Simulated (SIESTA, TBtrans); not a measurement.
# Green-function transport: 1 layer of Na in Ca(111), on the host's in-plane sites, first of a series, part 2 of 3

Aim: the trend of the conductance over a series that starts from 1 layer of Na in Ca(111), on the host's in-plane sites. The current runs along the third cell vector; the first and last atoms are layers of the leads.

SIESTA 5.4.2 and TBtrans 5.4.2; PBE, numerical atomic orbitals (DZP), PseudoDojo norm-conserving files converted to PSML; Green functions with half-infinite leads (the session's first sound run).

So far. Step 2 (Bulk run of the lead): SIESTA lists orbital radii in bohr. The longest on the lead's atoms, 8.41 bohr, is 4.45 Å, so two such orbitals overlap up to 8.90 Å; the nearest atoms of layers two apart are 12.95 Å apart. The projectors of the pseudopotentials let the Hamiltonian reach a little farther than the overlap. Step 3 (Self-consistent junction, 0 V, 15 atoms, case layers 1): This run is periodic; the leads' self-energies come in only at the next step.

### Step 4. Transmission at zero bias, 15 atoms, case layers 1

This step: PBE, numerical atomic orbitals (DZP), PseudoDojo norm-conserving files converted to PSML; Hamiltonian of the periodic cell between leads' self-energies (TBtrans 5.4.2).

T(E) comes from the Green function of the saved Hamiltonian with both leads attached, energy by energy.

Input file TBT.fdf:

```
TS.Voltage 0 eV
TBT.HS DEV.TSHS
%block TBT.k
  14 0 0 0.0
  0 14 0 0.0
  0 0 1 0.0
%endblock TBT.k
%block TBT.Contour.line
  from -1.02 eV to 1.02 eV
  delta 0.04 eV
  method mid-rule
%endblock TBT.Contour.line
TBT.T.Bulk true
TBT.DOS.Gf true
TBT.T.Eig 0
TBT.Elecs.Eta 0.0001 eV
%include DEV.fdf
```

Launch:

```bash
$ OMP_NUM_THREADS=1 mpirun -n 4 tbtrans TBT.fdf > s0.tbt0.out
```

What it wrote:

```text
[set-up: chosen lines alone; mixer, timer, moment and ruler lines and repeats of a warning are left out throughout]
                           *  WELCOME TO TBtrans  *
reinit: Reading from file TBT.fdf
reinit: System Label: DEV
tbt: Number of transport k-points = 100
tbt: Electronic temperature (reference)             =  300.0000 K
tbt: No applied bias
tbt:           >> Electrodes <<
tbt: >> Left
tbt:   Chemical shift                               =    0.000000 eV
tbt:   Electronic temperature                       =  300.000000 K
tbt:   Electrode self-energy imaginary Eta          =  0.1000E-03 eV
tbt: >> Right
tbt:   Chemical shift                               =    0.000000 eV
tbt:   Electronic temperature                       =  300.000000 K
tbt:   Electrode self-energy imaginary Eta          =  0.1000E-03 eV
ts:              >> TBtrans contour <<
 Left principal cell is perfect!
 Right principal cell is perfect!
Region (9): [A]-device
  [ 4 -- 12 ]
  [ 1 -- 3 ]
  [ 4 -- 5 ]
  [ 13 -- 15 ]
  [ 11 -- 12 ]
Region (5): [TRI] device region
tbt: [memory] sum of electrode and sparse: 0.988 MB
tbt: Estimated file size of DEV.TBT.nc: 2.692 MB
[...]
Currents (ensure entire Fermi function window):
Left -> Right, V [V] / I [A]:  0.00000     V /  0.00000     A
Left -> Right, V [V] / P [W]:  0.00000     V /  0.00000     W
```

It took 6.2 s on 4 MPI ranks of Arm Neoverse V1, shared host; peak memory 0.17 GiB.

This step gave:

```
transmission at the Fermi level : 0.8004
open channels of the lead       : 1.198
conductance                     : 0.7963 G₀
conductance per area            : 4.68e14 S/m²
```

One spin. The transmission by energy, zero at the Fermi level:

| energy (eV) | transmission |
| --- | --- |
| -1.000 | 0.673 |
| -0.920 | 0.680 |
| -0.880 | 0.723 |
| -0.840 | 0.736 |
| -0.800 | 0.709 |
| -0.720 | 0.731 |
| -0.640 | 0.769 |
| -0.600 | 0.744 |
| -0.520 | 0.743 |
| -0.440 | 0.735 |
| -0.360 | 0.786 |
| -0.320 | 0.774 |
| -0.240 | 0.754 |
| -0.160 | 0.782 |
| -0.120 | 0.778 |
| -0.040 | 0.796 |
| 0.000 | 0.800 |
| 0.040 | 0.794 |
| 0.120 | 0.799 |
| 0.160 | 0.772 |
| 0.240 | 0.767 |
| 0.320 | 0.751 |
| 0.360 | 0.762 |
| 0.440 | 0.765 |
| 0.520 | 0.744 |
| 0.600 | 0.707 |
| 0.640 | 0.766 |
| 0.720 | 0.855 |
| 0.800 | 0.897 |
| 0.880 | 0.961 |
| 0.920 | 0.975 |
| 1.000 | 0.956 |

At the mean Fermi level; k in fractions of b1, b2. Transmission by k, the first 40 of 100 rows:

| k1 | k2 | weight | t |
| --- | --- | --- | --- |
| -0.4286 | 1.58e-17 | 0.0102 | 1.074 |
| -0.3571 | 9.60e-18 | 0.0102 | 0.9973 |
| -0.2857 | -7.14e-18 | 0.0102 | 4.10e-7 |
| -0.2143 | 7.89e-18 | 0.0102 | 0.8437 |
| -0.1429 | -3.57e-18 | 0.0102 | 0.95 |
| -0.07143 | -1.79e-18 | 0.0102 | 0.968 |
| 0 | 0 | 0.005102 | 0.9714 |
| 0.5 | -7.74e-18 | 0.005102 | 1.078 |
| -0.4286 | 0.07143 | 0.0102 | 1.064 |
| -0.3571 | 0.07143 | 0.0102 | 0.9618 |
| -0.2857 | 0.07143 | 0.0102 | 0.9072 |
| -0.2143 | 0.07143 | 0.0102 | 7.92e-7 |
| -0.1429 | 0.07143 | 0.0102 | 0.9088 |
| -0.07143 | 0.07143 | 0.0102 | 0.9578 |
| 0 | 0.07143 | 0.0102 | 0.968 |
| 0.07143 | 0.07143 | 0.0102 | 0.968 |
| 0.1429 | 0.07143 | 0.0102 | 0.9578 |
| 0.2143 | 0.07143 | 0.0102 | 0.9088 |
| 0.2857 | 0.07143 | 0.0102 | 7.91e-7 |
| 0.3571 | 0.07143 | 0.0102 | 0.9072 |
| 0.4286 | 0.07143 | 0.0102 | 0.9618 |
| 0.5 | 0.07143 | 0.0102 | 1.064 |
| -0.4286 | 0.1429 | 0.0102 | 0.9539 |
| -0.3571 | 0.1429 | 0.0102 | 0.921 |
| -0.2857 | 0.1429 | 0.0102 | 0.9928 |
| -0.2143 | 0.1429 | 0.0102 | 0.6217 |
| -0.1429 | 0.1429 | 0.0102 | 0.4505 |
| -0.07143 | 0.1429 | 0.0102 | 0.9088 |
| 0 | 0.1429 | 0.0102 | 0.95 |
| 0.07143 | 0.1429 | 0.0102 | 0.9578 |
| 0.1429 | 0.1429 | 0.0102 | 0.95 |
| 0.2143 | 0.1429 | 0.0102 | 0.9088 |
| 0.2857 | 0.1429 | 0.0102 | 0.4504 |
| 0.3571 | 0.1429 | 0.0102 | 0.6217 |
| 0.4286 | 0.1429 | 0.0102 | 0.9928 |
| 0.5 | 0.1429 | 0.0102 | 0.9211 |
| -0.4286 | 0.2143 | 0.0102 | 0.8058 |
| -0.3571 | 0.2143 | 0.0102 | 0.8058 |
| -0.2857 | 0.2143 | 0.0102 | 0.8641 |
| -0.2143 | 0.2143 | 0.0102 | 0.9974 |

Mulliken DOS an atom, one spin over height of the atomic layer and energy from the Fermi level.

Values in states/eV, 22 rows by 9 columns, each cell a mean:
```
0.435 0.391 0.367 0.309 0.365 0.386 0.362 0.373 0.405
0.490 0.436 0.383 0.326 0.383 0.436 0.437 0.501 0.548
0.392 0.337 0.329 0.254 0.330 0.338 0.322 0.313 0.393
0.432 0.364 0.319 0.240 0.317 0.360 0.375 0.392 0.413
0.428 0.343 0.347 0.273 0.348 0.341 0.375 0.398 0.448
0.335 0.311 0.301 0.228 0.304 0.312 0.292 0.273 0.364
0.361 0.328 0.292 0.258 0.292 0.327 0.329 0.279 0.347
0.372 0.334 0.342 0.265 0.341 0.331 0.336 0.288 0.311
0.407 0.332 0.338 0.232 0.337 0.327 0.391 0.388 0.368
0.315 0.259 0.302 0.223 0.301 0.258 0.292 0.307 0.340
0.297 0.283 0.314 0.227 0.314 0.282 0.273 0.303 0.312
0.301 0.313 0.316 0.221 0.316 0.312 0.282 0.313 0.298
0.337 0.335 0.316 0.219 0.316 0.332 0.325 0.355 0.355
0.312 0.316 0.321 0.219 0.322 0.318 0.298 0.290 0.321
0.327 0.328 0.319 0.210 0.319 0.324 0.319 0.301 0.315
0.344 0.346 0.326 0.211 0.326 0.344 0.342 0.311 0.329
0.371 0.335 0.311 0.198 0.309 0.326 0.375 0.351 0.352
0.322 0.289 0.299 0.201 0.302 0.296 0.346 0.351 0.372
0.274 0.265 0.294 0.198 0.293 0.262 0.277 0.250 0.214
0.303 0.295 0.307 0.192 0.303 0.289 0.320 0.372 0.293
0.234 0.260 0.297 0.189 0.299 0.265 0.248 0.319 0.302
0.233 0.280 0.300 0.186 0.301 0.280 0.227 0.240 0.257
```
Columns: height of the atomic layer (Å) from 11.2 to 36.3; rows upwards: energy from the Fermi level (eV) from -1 to 1.

One spin. Table of open channels of the lead by energy, zero at the Fermi level:

energy (eV), open channels of the lead and a bar from the least value:
```
   -1.000       0.99 ###
   -0.920       0.98 ##
   -0.880       1.01 ####
   -0.800       0.95 
   -0.720       1.05 ######
   -0.640       1.08 ########
   -0.600       1.14 ############
   -0.520       1.08 ########
   -0.440       1.11 ##########
   -0.360       1.14 ############
   -0.320       1.08 ########
   -0.240       1.11 ##########
   -0.160       1.17 ##############
   -0.120       1.14 ############
   -0.040       1.20 ################
    0.000       1.20 ################
    0.040       1.26 ####################
    0.120       1.20 ################
    0.160       1.12 ###########
    0.240       1.12 ###########
    0.320       1.06 #######
    0.360       1.06 #######
    0.440       1.15 #############
    0.520       0.98 ##
    0.600       1.11 ##########
    0.640       1.17 ##############
    0.720       1.35 ##########################
    0.800       1.29 ######################
    0.880       1.35 ##########################
    0.920       1.41 ##############################
    1.000       1.29 ######################
```

One spin; device region. The density of states, device by energy, zero at the Fermi level; read off at these points:

| energy (eV) | density of states, device (states/eV) |
| --- | --- |
| -1.000 | 2.38 |
| -0.920 | 2.19 |
| -0.800 | 2.74 |
| -0.720 | 2.35 |
| -0.600 | 3.12 |
| -0.520 | 2.66 |
| -0.480 | 3.27 |
| -0.440 | 2.89 |
| -0.320 | 2.69 |
| -0.240 | 2.76 |
| -0.160 | 3.03 |
| -0.040 | 2.68 |
| 0.000 | 2.63 |
| 0.040 | 2.62 |
| 0.160 | 2.53 |
| 0.200 | 3.44 |
| 0.240 | 2.94 |
| 0.320 | 3.06 |
| 0.440 | 2.88 |
| 0.520 | 2.61 |
| 0.600 | 3.65 |
| 0.680 | 3.29 |
| 0.720 | 3.18 |
| 0.800 | 2.96 |
| 0.880 | 4.42 |
| 0.920 | 4.02 |
| 1.000 | 3.13 |

The conductance is 0.796 G0. By hand: With G0 = 2e²/h = 77.48 µS, G = 0.796 × 77.48 µS = 61.7 µS, a resistance of 16.2 kΩ a cell. Per area that is a resistance of 0.00214 Ω µm², or 0.727 fΩ m² once the contact resistance of the lead's 1.206 channels (thermal mean) is taken off.

### Step 5. The junction at zero bias, 15 atoms, case layers 2

This step: PBE, numerical atomic orbitals (DZP), PseudoDojo norm-conserving files converted to PSML; periodic run of the junction (SIESTA 5.4.2).

System of this step: 2 layers of Na in Ca(111), on the host's in-plane sites. The cell holds 15 atoms: 13 Ca and 2 Na. Its edges and angles: a = 3.903 Å, b = 3.903 Å, c = 47.046 Å, α = 90.0°, β = 90.0°, γ = 60.0°. Regions: left electrode layer, 3 atoms (3 Ca); scattering region, 9 atoms (7 Ca and 2 Na); right electrode layer, 3 atoms (3 Ca). The structure's axis is c.

Changed here: layers 2.

Input file DEV.fdf:

```
SystemLabel DEV
NumberOfAtoms 15
NumberOfSpecies 2
%block ChemicalSpeciesLabel
  1 20 Ca
  2 11 Na
%endblock ChemicalSpeciesLabel
LatticeConstant 1.0 Ang
%block LatticeVectors
  3.903229 0.000000 0.000000
  1.951615 3.380296 0.000000
  0.000000 0.000000 47.045905
%endblock LatticeVectors
AtomicCoordinatesFormat Ang
%block AtomicCoordinatesAndAtomicSpecies
  0.000000 0.000000 1.593487 1
  1.951615 1.126765 4.780460 1
  3.903229 2.253531 7.967434 1
  0.000000 0.000000 11.154407 1
  1.951615 1.126765 14.341381 1
  3.903229 2.253531 17.528354 1
  0.000000 0.000000 20.525653 2
  1.951615 1.126765 23.333278 2
  3.903229 2.253531 26.330577 1
  0.000000 0.000000 29.517551 1
  1.951615 1.126765 32.704524 1
  3.903229 2.253531 35.891498 1
  0.000000 0.000000 39.078471 1
  1.951615 1.126765 42.265445 1
  3.903229 2.253531 45.452418 1
%endblock AtomicCoordinatesAndAtomicSpecies
XC.Functional GGA
XC.Authors PBE
PAO.BasisSize DZP
PAO.EnergyShift 0.01 Ry
PAO.SplitNorm 0.15
Mesh.Cutoff 300 Ry
ElectronicTemperature 300 K
Spin non-polarized
MaxSCFIterations 200
SCF.MustConverge true
SCF.DM.Tolerance 0.0001
SCF.H.Tolerance 0.001 eV
SCF.Mixer.Method Pulay
SCF.Mixer.Weight 0.05
SCF.Mixer.History 10
WriteMullikenPop 1
%block kgrid.MonkhorstPack
  8 0 0 0.0
  0 8 0 0.0
  0 0 2 0.0
%endblock kgrid.MonkhorstPack
%block TS.Elecs
  Left
  Right
%endblock TS.Elecs
%block TS.Elec.Left
  HS ELEC.TSHS
  DM-init bulk
  chemical-potential Left
  semi-inf-direction -A3
  electrode-position 1
  bulk true
  Eta 0.0001 eV
  Out-of-core true
  tbt.Out-of-core false
%endblock TS.Elec.Left
%block TS.Elec.Right
  HS ELEC.TSHS
  DM-init bulk
  chemical-potential Right
  semi-inf-direction +A3
  electrode-position end -1
  bulk true
  Eta 0.0001 eV
  Out-of-core true
  tbt.Out-of-core false
%endblock TS.Elec.Right
%block TS.ChemPots
  Left
  Right
%endblock TS.ChemPots
%block TS.ChemPot.Left
  mu V/2
  contour.eq
    begin
      C-Left
      T-Left
    end
%endblock TS.ChemPot.Left
%block TS.Contour.C-Left
  part circle
  from -80.0 eV + V/2 to -10 kT + V/2
  points 40
  method g-legendre
%endblock TS.Contour.C-Left
%block TS.Contour.T-Left
  part tail
  from prev to inf
  points 10
  method g-fermi
%endblock TS.Contour.T-Left
%block TS.ChemPot.Right
  mu -V/2
  contour.eq
    begin
      C-Right
      T-Right
    end
%endblock TS.ChemPot.Right
%block TS.Contour.C-Right
  part circle
  from -80.0 eV - V/2 to -10 kT - V/2
  points 40
  method g-legendre
%endblock TS.Contour.C-Right
%block TS.Contour.T-Right
  part tail
  from prev to inf
  points 10
  method g-fermi
%endblock TS.Contour.T-Right
TS.Elecs.Neglect.Principal true
TS.Contours.Eq.Pole 2.5 eV
%block TS.Contours.nEq
  neq
%endblock TS.Contours.nEq
%block TS.Contour.nEq.neq
  part line
  from -|V|/2 - 5 kT to |V|/2 + 5 kT
  delta 0.02 eV
  method mid-rule
%endblock TS.Contour.nEq.neq
Diag.ParallelOverK true
SaveElectrostaticPotential true
DM.UseSaveDM true
SolutionMethod diagon
TS.HS.Save true
```

Launch:

```bash
$ OMP_NUM_THREADS=1 mpirun -n 4 siesta DEV.fdf > s1.scf0.out
```

What it wrote:

```text
[...]
initatomlists: Number of atoms, orbitals, and projectors:     15   135   250
siesta: k-grid: Number of k-points = 77
Attempting to read DM from file... Failed...
InitMesh: MESH = 36 x 36 x 500 = 648000
[...]
iscf     Eharris(eV)        E_KS(eV)     FreeEng(eV)     dDmax    Ef(eV) dHmax(eV)
[...]
scf:   19   -16163.677792   -16163.677789   -16163.701333  0.000082 -3.109795  0.002779
   scf:   20   -16163.677790   -16163.677789   -16163.701333  0.000039 -3.109823  0.001854
   scf:   21   -16163.677784   -16163.677787   -16163.701334  0.000103 -3.109917  0.000489
   scf:   22   -16163.677787   -16163.677787   -16163.701334  0.000017 -3.109928  0.000313
[...]
SCF Convergence by DM+H criterion
max |DM_out - DM_in|         :     0.0000172594
max |H_out - H_in|      (eV) :     0.0003129671
SCF cycle converged after 22 iterations
siesta:         Total =  -16163.677787
siesta:         Fermi =      -3.109928
Job completed
```

The job ended after 19 s (4 MPI ranks; peak memory 0.86 GiB).

Counted from each run's Fermi level, the end layer's on-site energies lie 0.010 eV from those of the bulk electrode, a small step on average.

### Step 6. Transmission at zero bias, 15 atoms, case layers 2

This step: PBE, numerical atomic orbitals (DZP), PseudoDojo norm-conserving files converted to PSML; Hamiltonian of the periodic cell between leads' self-energies (TBtrans 5.4.2).

TBT.fdf is that of step 4.

Launch:

```bash
$ OMP_NUM_THREADS=1 mpirun -n 4 tbtrans TBT.fdf > s1.tbt0.out
```

What it wrote:

```text
[set-up: chosen lines alone; mixer, timer, moment and ruler lines and repeats of a warning are left out throughout]
                           *  WELCOME TO TBtrans  *
reinit: Reading from file TBT.fdf
reinit: System Label: DEV
tbt: Number of transport k-points = 100
tbt: Electronic temperature (reference)             =  300.0000 K
tbt: No applied bias
tbt:           >> Electrodes <<
tbt: >> Left
tbt:   Chemical shift                               =    0.000000 eV
tbt:   Electronic temperature                       =  300.000000 K
[...]
tbt:   Electronic temperature                       =  300.000000 K
tbt:   Electrode self-energy imaginary Eta          =  0.1000E-03 eV
ts:              >> TBtrans contour <<
 Left principal cell is perfect!
 Right principal cell is perfect!
Region (9): [A]-device
  [ 4 -- 12 ]
  [ 1 -- 3 ]
  [ 4 -- 5 ]
  [ 13 -- 15 ]
  [ 11 -- 12 ]
Region (5): [TRI] device region
tbt: [memory] sum of electrode and sparse: 1.000 MB
tbt: Estimated file size of DEV.TBT.nc: 2.692 MB
[...]
Currents (ensure entire Fermi function window):
Left -> Right, V [V] / I [A]:  0.00000     V /  0.00000     A
Left -> Right, V [V] / P [W]:  0.00000     V /  0.00000     W
```

It took 6.4 s on 4 MPI ranks; peak memory 0.18 GiB.

One spin. Transmission against energy, zero at the Fermi level:

| energy (eV) | transmission |
| --- | --- |
| -1.000 | 0.558 |
| -0.920 | 0.559 |
| -0.800 | 0.593 |
| -0.720 | 0.606 |
| -0.640 | 0.639 |
| -0.600 | 0.614 |
| -0.520 | 0.615 |
| -0.440 | 0.620 |
| -0.360 | 0.653 |
| -0.320 | 0.641 |
| -0.240 | 0.641 |
| -0.160 | 0.663 |
| -0.040 | 0.676 |
| 0.000 | 0.681 |
| 0.040 | 0.675 |
| 0.160 | 0.676 |
| 0.240 | 0.705 |
| 0.320 | 0.722 |
| 0.360 | 0.724 |
| 0.440 | 0.710 |
| 0.520 | 0.669 |
| 0.600 | 0.673 |
| 0.720 | 0.740 |
| 0.800 | 0.786 |
| 0.920 | 0.878 |
| 0.960 | 0.911 |
| 1.000 | 0.882 |

The conductance is 0.677 G0, 15 % under that of the case layers 1. Per area that is a resistance of 0.00252 Ω µm², or 1.10 fΩ m² once the contact resistance of the lead's 1.206 channels (thermal mean) is taken off.

### Step 7. Self-consistent junction, 0 V, 15 atoms, case layers 3

This step: PBE, numerical atomic orbitals (DZP), PseudoDojo norm-conserving files converted to PSML; periodic run of the junction (SIESTA 5.4.2).

System of this step: 3 layers of Na in Ca(111), on the host's in-plane sites. The cell holds 15 atoms: 12 Ca and 3 Na. Its edges and angles: a = 3.903 Å, b = 3.903 Å, c = 46.667 Å, α = 90.0°, β = 90.0°, γ = 60.0°. Regions: left electrode layer, 3 atoms (3 Ca); scattering region, 9 atoms (6 Ca and 3 Na); right electrode layer, 3 atoms (3 Ca). The structure's axis is c.

Changed here: layers 3.

DEV.fdf, as its differences from that of step 5:

```diff
@@ -11,3 +11,3 @@
   1.951615 3.380296 0.000000
-  0.000000 0.000000 47.045905
+  0.000000 0.000000 46.666557
 %endblock LatticeVectors
@@ -23,9 +23,9 @@
   1.951615 1.126765 23.333278 2
-  3.903229 2.253531 26.330577 1
-  0.000000 0.000000 29.517551 1
-  1.951615 1.126765 32.704524 1
-  3.903229 2.253531 35.891498 1
-  0.000000 0.000000 39.078471 1
-  1.951615 1.126765 42.265445 1
-  3.903229 2.253531 45.452418 1
+  3.903229 2.253531 26.140903 2
+  0.000000 0.000000 29.138202 1
+  1.951615 1.126765 32.325176 1
+  3.903229 2.253531 35.512149 1
+  0.000000 0.000000 38.699123 1
+  1.951615 1.126765 41.886096 1
+  3.903229 2.253531 45.073070 1
 %endblock AtomicCoordinatesAndAtomicSpecies
```

Launch:

```bash
$ OMP_NUM_THREADS=1 mpirun -n 4 siesta DEV.fdf > s2.scf0.out
```

What it wrote:

```text
[...]
initatomlists: Number of atoms, orbitals, and projectors:     15   135   240
siesta: k-grid: Number of k-points = 77
Attempting to read DM from file... Failed...
InitMesh: MESH = 36 x 36 x 500 = 648000
[...]
iscf     Eharris(eV)        E_KS(eV)     FreeEng(eV)     dDmax    Ef(eV) dHmax(eV)
[...]
scf:   18   -16354.824357   -16354.824358   -16354.843254  0.000185 -3.128784  0.004474
   scf:   19   -16354.824359   -16354.824358   -16354.843254  0.000030 -3.128793  0.003432
   scf:   20   -16354.824361   -16354.824360   -16354.843255  0.000066 -3.128830  0.001204
   scf:   21   -16354.824360   -16354.824360   -16354.843255  0.000037 -3.128854  0.000751
[...]
SCF Convergence by DM+H criterion
max |DM_out - DM_in|         :     0.0000369351
max |H_out - H_in|      (eV) :     0.0007514733
SCF cycle converged after 21 iterations
siesta:         Total =  -16354.824360
siesta:         Fermi =      -3.128854
Job completed
```

Run time: 19 s. Hardware: 4 MPI ranks; peak memory 0.86 GiB.

Counted from each run's Fermi level, the end layer's on-site energies lie 0.0013 eV from those of the bulk electrode, a small step on average.

### Step 8. T(E) at 0 V, 15 atoms, case layers 3

This step: PBE, numerical atomic orbitals (DZP), PseudoDojo norm-conserving files converted to PSML; Hamiltonian of the periodic cell between leads' self-energies (TBtrans 5.4.2).

TBT.fdf is that of step 6.

Launch:

```bash
$ OMP_NUM_THREADS=1 mpirun -n 4 tbtrans TBT.fdf > s2.tbt0.out
```

What it wrote:

```text
[set-up: chosen lines alone; mixer, timer, moment and ruler lines and repeats of a warning are left out throughout]
                           *  WELCOME TO TBtrans  *
reinit: Reading from file TBT.fdf
reinit: System Label: DEV
tbt: Number of transport k-points = 100
tbt: Electronic temperature (reference)             =  300.0000 K
tbt: No applied bias
tbt:           >> Electrodes <<
tbt: >> Left
tbt:   Chemical shift                               =    0.000000 eV
tbt:   Electronic temperature                       =  300.000000 K
[...]
tbt:   Electronic temperature                       =  300.000000 K
tbt:   Electrode self-energy imaginary Eta          =  0.1000E-03 eV
ts:              >> TBtrans contour <<
 Left principal cell is perfect!
 Right principal cell is perfect!
Region (9): [A]-device
  [ 4 -- 12 ]
  [ 1 -- 3 ]
  [ 4 -- 5 ]
  [ 13 -- 15 ]
  [ 11 -- 12 ]
Region (5): [TRI] device region
tbt: [memory] sum of electrode and sparse: 1.010 MB
tbt: Estimated file size of DEV.TBT.nc: 2.692 MB
[...]
Currents (ensure entire Fermi function window):
Left -> Right, V [V] / I [A]:  0.00000     V /  0.00000     A
Left -> Right, V [V] / P [W]:  0.00000     V /  0.00000     W
```

It took 6.3 s on 4 MPI ranks; peak memory 0.18 GiB.

One spin. Table of transmission by energy, zero at the Fermi level:

energy (eV), transmission and a bar from the least value:
```
   -1.000      0.555 
   -0.920      0.553 
   -0.800      0.584 ###
   -0.720      0.601 #####
   -0.600      0.651 ##########
   -0.520      0.624 #######
   -0.440      0.652 ##########
   -0.320      0.689 #############
   -0.240      0.675 ############
   -0.160      0.695 ##############
   -0.040      0.705 ###############
    0.000      0.720 ################
    0.040      0.759 ####################
    0.160      0.687 #############
    0.240      0.687 #############
    0.320      0.754 ####################
    0.360      0.765 #####################
    0.440      0.707 ###############
    0.480      0.751 ###################
    0.520      0.725 #################
    0.600      0.695 ##############
    0.720      0.784 #######################
    0.760      0.835 ############################
    0.800      0.802 #########################
    0.840      0.857 ##############################
    0.920      0.851 #############################
    1.000      0.833 ############################
```

The conductance is 0.722 G0, 9.4 % under that of the case layers 1. Per area that is a resistance of 0.00236 Ω µm², or 0.947 fΩ m² once the contact resistance of the lead's 1.206 channels (thermal mean) is taken off.

[end of part 2 of 3]

[Logs are printed without paths, hosts, clocks, repeated set-up lines and the standing remarks that a program may print on its own settings, such as how far it seeks lower states.]

[Hosts, paths, dates, database ids (printed as entryN), source tags and the programs' standing remarks are cut or masked in the printed files.]

[The hand estimate by Mott's formula is printed only where it lies within 25 % of the full integral.]
